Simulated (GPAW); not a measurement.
An input for GPAW 26.7.0 (CdBr2 (1T monolayer)):

```python
import json
import numpy as np
from gpaw.mpi import world
from gpaw import GPAW

calc = GPAW('gs.gpw').fixed_density(kpts={'size': (9, 9, 1), 'gamma': True},
    nbands=68,
    convergence={'bands': 59},
    txt='nscf.txt')
calc.write('full.gpw', mode='all')
res = {}
kpts = calc.get_ibz_k_points()
res['kpts'] = kpts
res['eigenvalues'] = [calc.get_eigenvalues(kpt=k) for k in range(len(kpts))]
res['n_electrons'] = calc.get_number_of_electrons()

if world.rank == 0:
    with open('result.json', 'w') as f:
        json.dump(res, f, default=lambda x: x.tolist())
```

```sh
mpirun -n 4 gpaw python run.py
```

The stored states that it reads are on a 9×9×1 mesh. The cell holds 3 atoms: 1 Cd and 2 Br. Cell: a = 3.900 Å, b = 3.900 Å, c = 14.100 Å, α = 90.0°, β = 90.0°, γ = 120.0°. Vacuum lies along c.

Question: Estimate wall time and host memory on 4 MPI ranks of Arm Neoverse V1, shared host.

It took 17 s; on shared hardware allow 8.7 s to 35 s. Peak host memory was 0.86 GiB.

[Paths, hosts, dates, memory and timing lines, banners, echoed tables and standing remarks are left out of the program output.]

[Logs are printed without paths, hosts, clocks, repeated set-up lines and the standing remarks that a program may print on its own settings, such as how far it seeks lower states.]

[Runs of the session that timed out or met a known fault of the program may be left out.]

[Hosts, paths, dates, database ids (printed as entryN), source tags and the programs' standing remarks are cut or masked in the printed files.]
